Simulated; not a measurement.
Entries from a set of simulations; values are calculated unless marked as measured.

## Al(100) + 2 layers Cr(100) / 4.0 Å vacuum / Al(100): current against voltage

The cell holds 26 atoms: 24 Al and 2 Cr. Cell: a = 2.862 Å, b = 2.862 Å, c = 65.735 Å, α = 90.0°, β = 90.0°, γ = 90.0°. It derives from Al and Cr. Regions: left lead, 14 atoms (12 Al and 2 Cr); right lead, 12 atoms (12 Al). Vacuum lies along c.

- method: plane-wave DFT, PBE, PAW files; density and current solved under bias between two reservoirs (Landauer), atoms on ideal sites; PAW set soft_1 (and 1 further level or step)
- program: unnamed code
- settings of one run: cutoff 420 eV, 7×7×1 k-mesh, Fermi-Dirac occupations, smearing width 0.1 eV, lead face Al(100), overlayer Cr(100), overlayer layers 2, gap 4 A, plane to plane, PAW set soft 1
- cost: 1 run, 5.7 min in all on 4 threads of AMD EPYC 7R13 (Zen 3), shared host (the runs of this entry)
- notes: This run has no spin polarisation, although Cr can carry a moment. The program’s warnings: xc potential rough in thin density. On every other k-point the current differs by up to 6.4 % (at 1 V), a sign, though no proof, that the mesh serves. The runs have no spin polarisation, although Cr can order magnetically, which would change the channels.
- conductance at 0 V: 1.1e14 S/m²
- current density at -1 V: -8.35e13 A/m²
- current density at -0.5 V: -4.68e13 A/m²
- current density at 0.5 V: 5.89e13 A/m²
- current density at 1 V: 1.24e14 A/m²
- voltage drop at 1 V: 0.899 V

The junction passes 1.2e14 A/m² at 1 V and has a conductance of 1.1e14 S/m² at 0 V. With 0.12 G0 per surface cell the junction lies between tunnelling and contact.

[Hosts, paths, dates, database ids (printed as entryN), source tags and the programs' standing remarks are cut or masked in the printed files.]
